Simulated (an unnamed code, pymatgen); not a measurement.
# Indexing a powder pattern

A single-phase powder gives the lines below with neutrons of λ = 1.622 Å. It contains Zr, Ti and Al. Its calculated density is 3.98 g/cm³.

Simulated with pymatgen: kinematic powder neutron diffraction, constant wavelength, bound coherent scattering lengths of natural elements, Lorentz factor 1/(sin² θ cos θ), nuclear scattering alone; isotropic B of 1.21 Å² (Zr), 1.48 Å² (Ti) and 1.57 Å² (Al). Listed are lines of intensity 0.1 or more between 0° and 80°, the first 20.

| 2θ (°) | I |
| --- | --- |
| 15.212 | 43.9 |
| 24.537 | 5.5 |
| 28.996 | 100.0 |
| 30.701 | 11.4 |
| 39.688 | 47.1 |
| 43.191 | 54.5 |
| 46.050 | 28.5 |
| 46.792 | 9.9 |
| 50.300 | 1.2 |
| 52.863 | 29.9 |
| 53.534 | 18.8 |
| 53.920 | 20.9 |
| 60.092 | 20.5 |
| 63.936 | 7.5 |
| 65.561 | 30.2 |
| 68.418 | 1.1 |
| 69.570 | 0.8 |
| 70.562 | 34.0 |
| 71.131 | 10.9 |
| 76.840 | 25.5 |

Q: What are the crystal system, the lattice parameters and the possible space groups?

The lines index on hexagonal axes, where 1/d² = 4(h² + hk + k²)/(3a²) + l²/c². Least squares over the listed lines gives 4/(3a²) = 0.068653 and 1/c² = 0.026637 Å⁻².

```
2θ (°)  1/d² obs  hkl  1/d² calc
15.212   0.02664  001    0.02664
24.537   0.06865  100    0.06865
28.996   0.09529  101    0.09529
30.701   0.10655  002    0.10655
39.688   0.17520  102    0.17520
43.191   0.20596  110    0.20596
46.050   0.23260  111    0.23260
46.792   0.23973  003    0.23973
50.300   0.27461  200    0.27461
52.863   0.30125  201    0.30125
53.534   0.30838  103    0.30838
53.920   0.31251  112    0.31251
60.092   0.38116  202    0.38116
63.936   0.42619  004    0.42619
65.561   0.44569  113    0.44569
68.418   0.48057  210    0.48057
69.570   0.49484  104    0.49484
70.562   0.50722  211    0.50721
71.131   0.51435  203    0.51434
76.840   0.58712  212    0.58712
```

Cell: a = 4.4070 Å, c = 6.1272 Å; volume 103.1 Å³.

In the true structure no condition holds for general hkl: the lattice is primitive. The space group sets no further condition on zones or rows. Absences alone leave P3, P-3, P312, P321, P3m1, P31m, P-31m, P-3m1, P6, P-6, P6/m, P622, P6mm, P-6m2, P-62m and P6/mmm; intensities must choose among them.

The cell's mass is ρV/1.6605 = 247 u, which 1 × ZrTiAl4 (247.02 u each) matches.

Structure used (ZrTiAl4, P6/mmm (no. 191)):

```
site  atom    x    y       z
  1b    Zr    0    0     1/2
  1a    Ti    0    0       0
  4h    Al  2/3  1/3  0.2370
```

The structure is made up (other elements in a known structure type) and was relaxed with DFT (PBE) in that symmetry; it need not be stable.

Wall times of the underlying runs (ZrTiAl4), all on 4 threads of AMD EPYC 7B13 (Zen 3), shared host:

| program | run | level | atoms | k-mesh | cutoff | wall time |
| --- | --- | --- | --- | --- | --- | --- |
| pymatgen | neutron powder pattern | – | – | – | – | 1.5 s |
| unnamed code | cell relaxation | PBE | 6 | 8×8×4 | 420 eV | 12 s |

[Logs are printed without paths, hosts, clocks, repeated set-up lines and the standing remarks that a program may print on its own settings, such as how far it seeks lower states.]

[A formula made up here can match a known compound.]
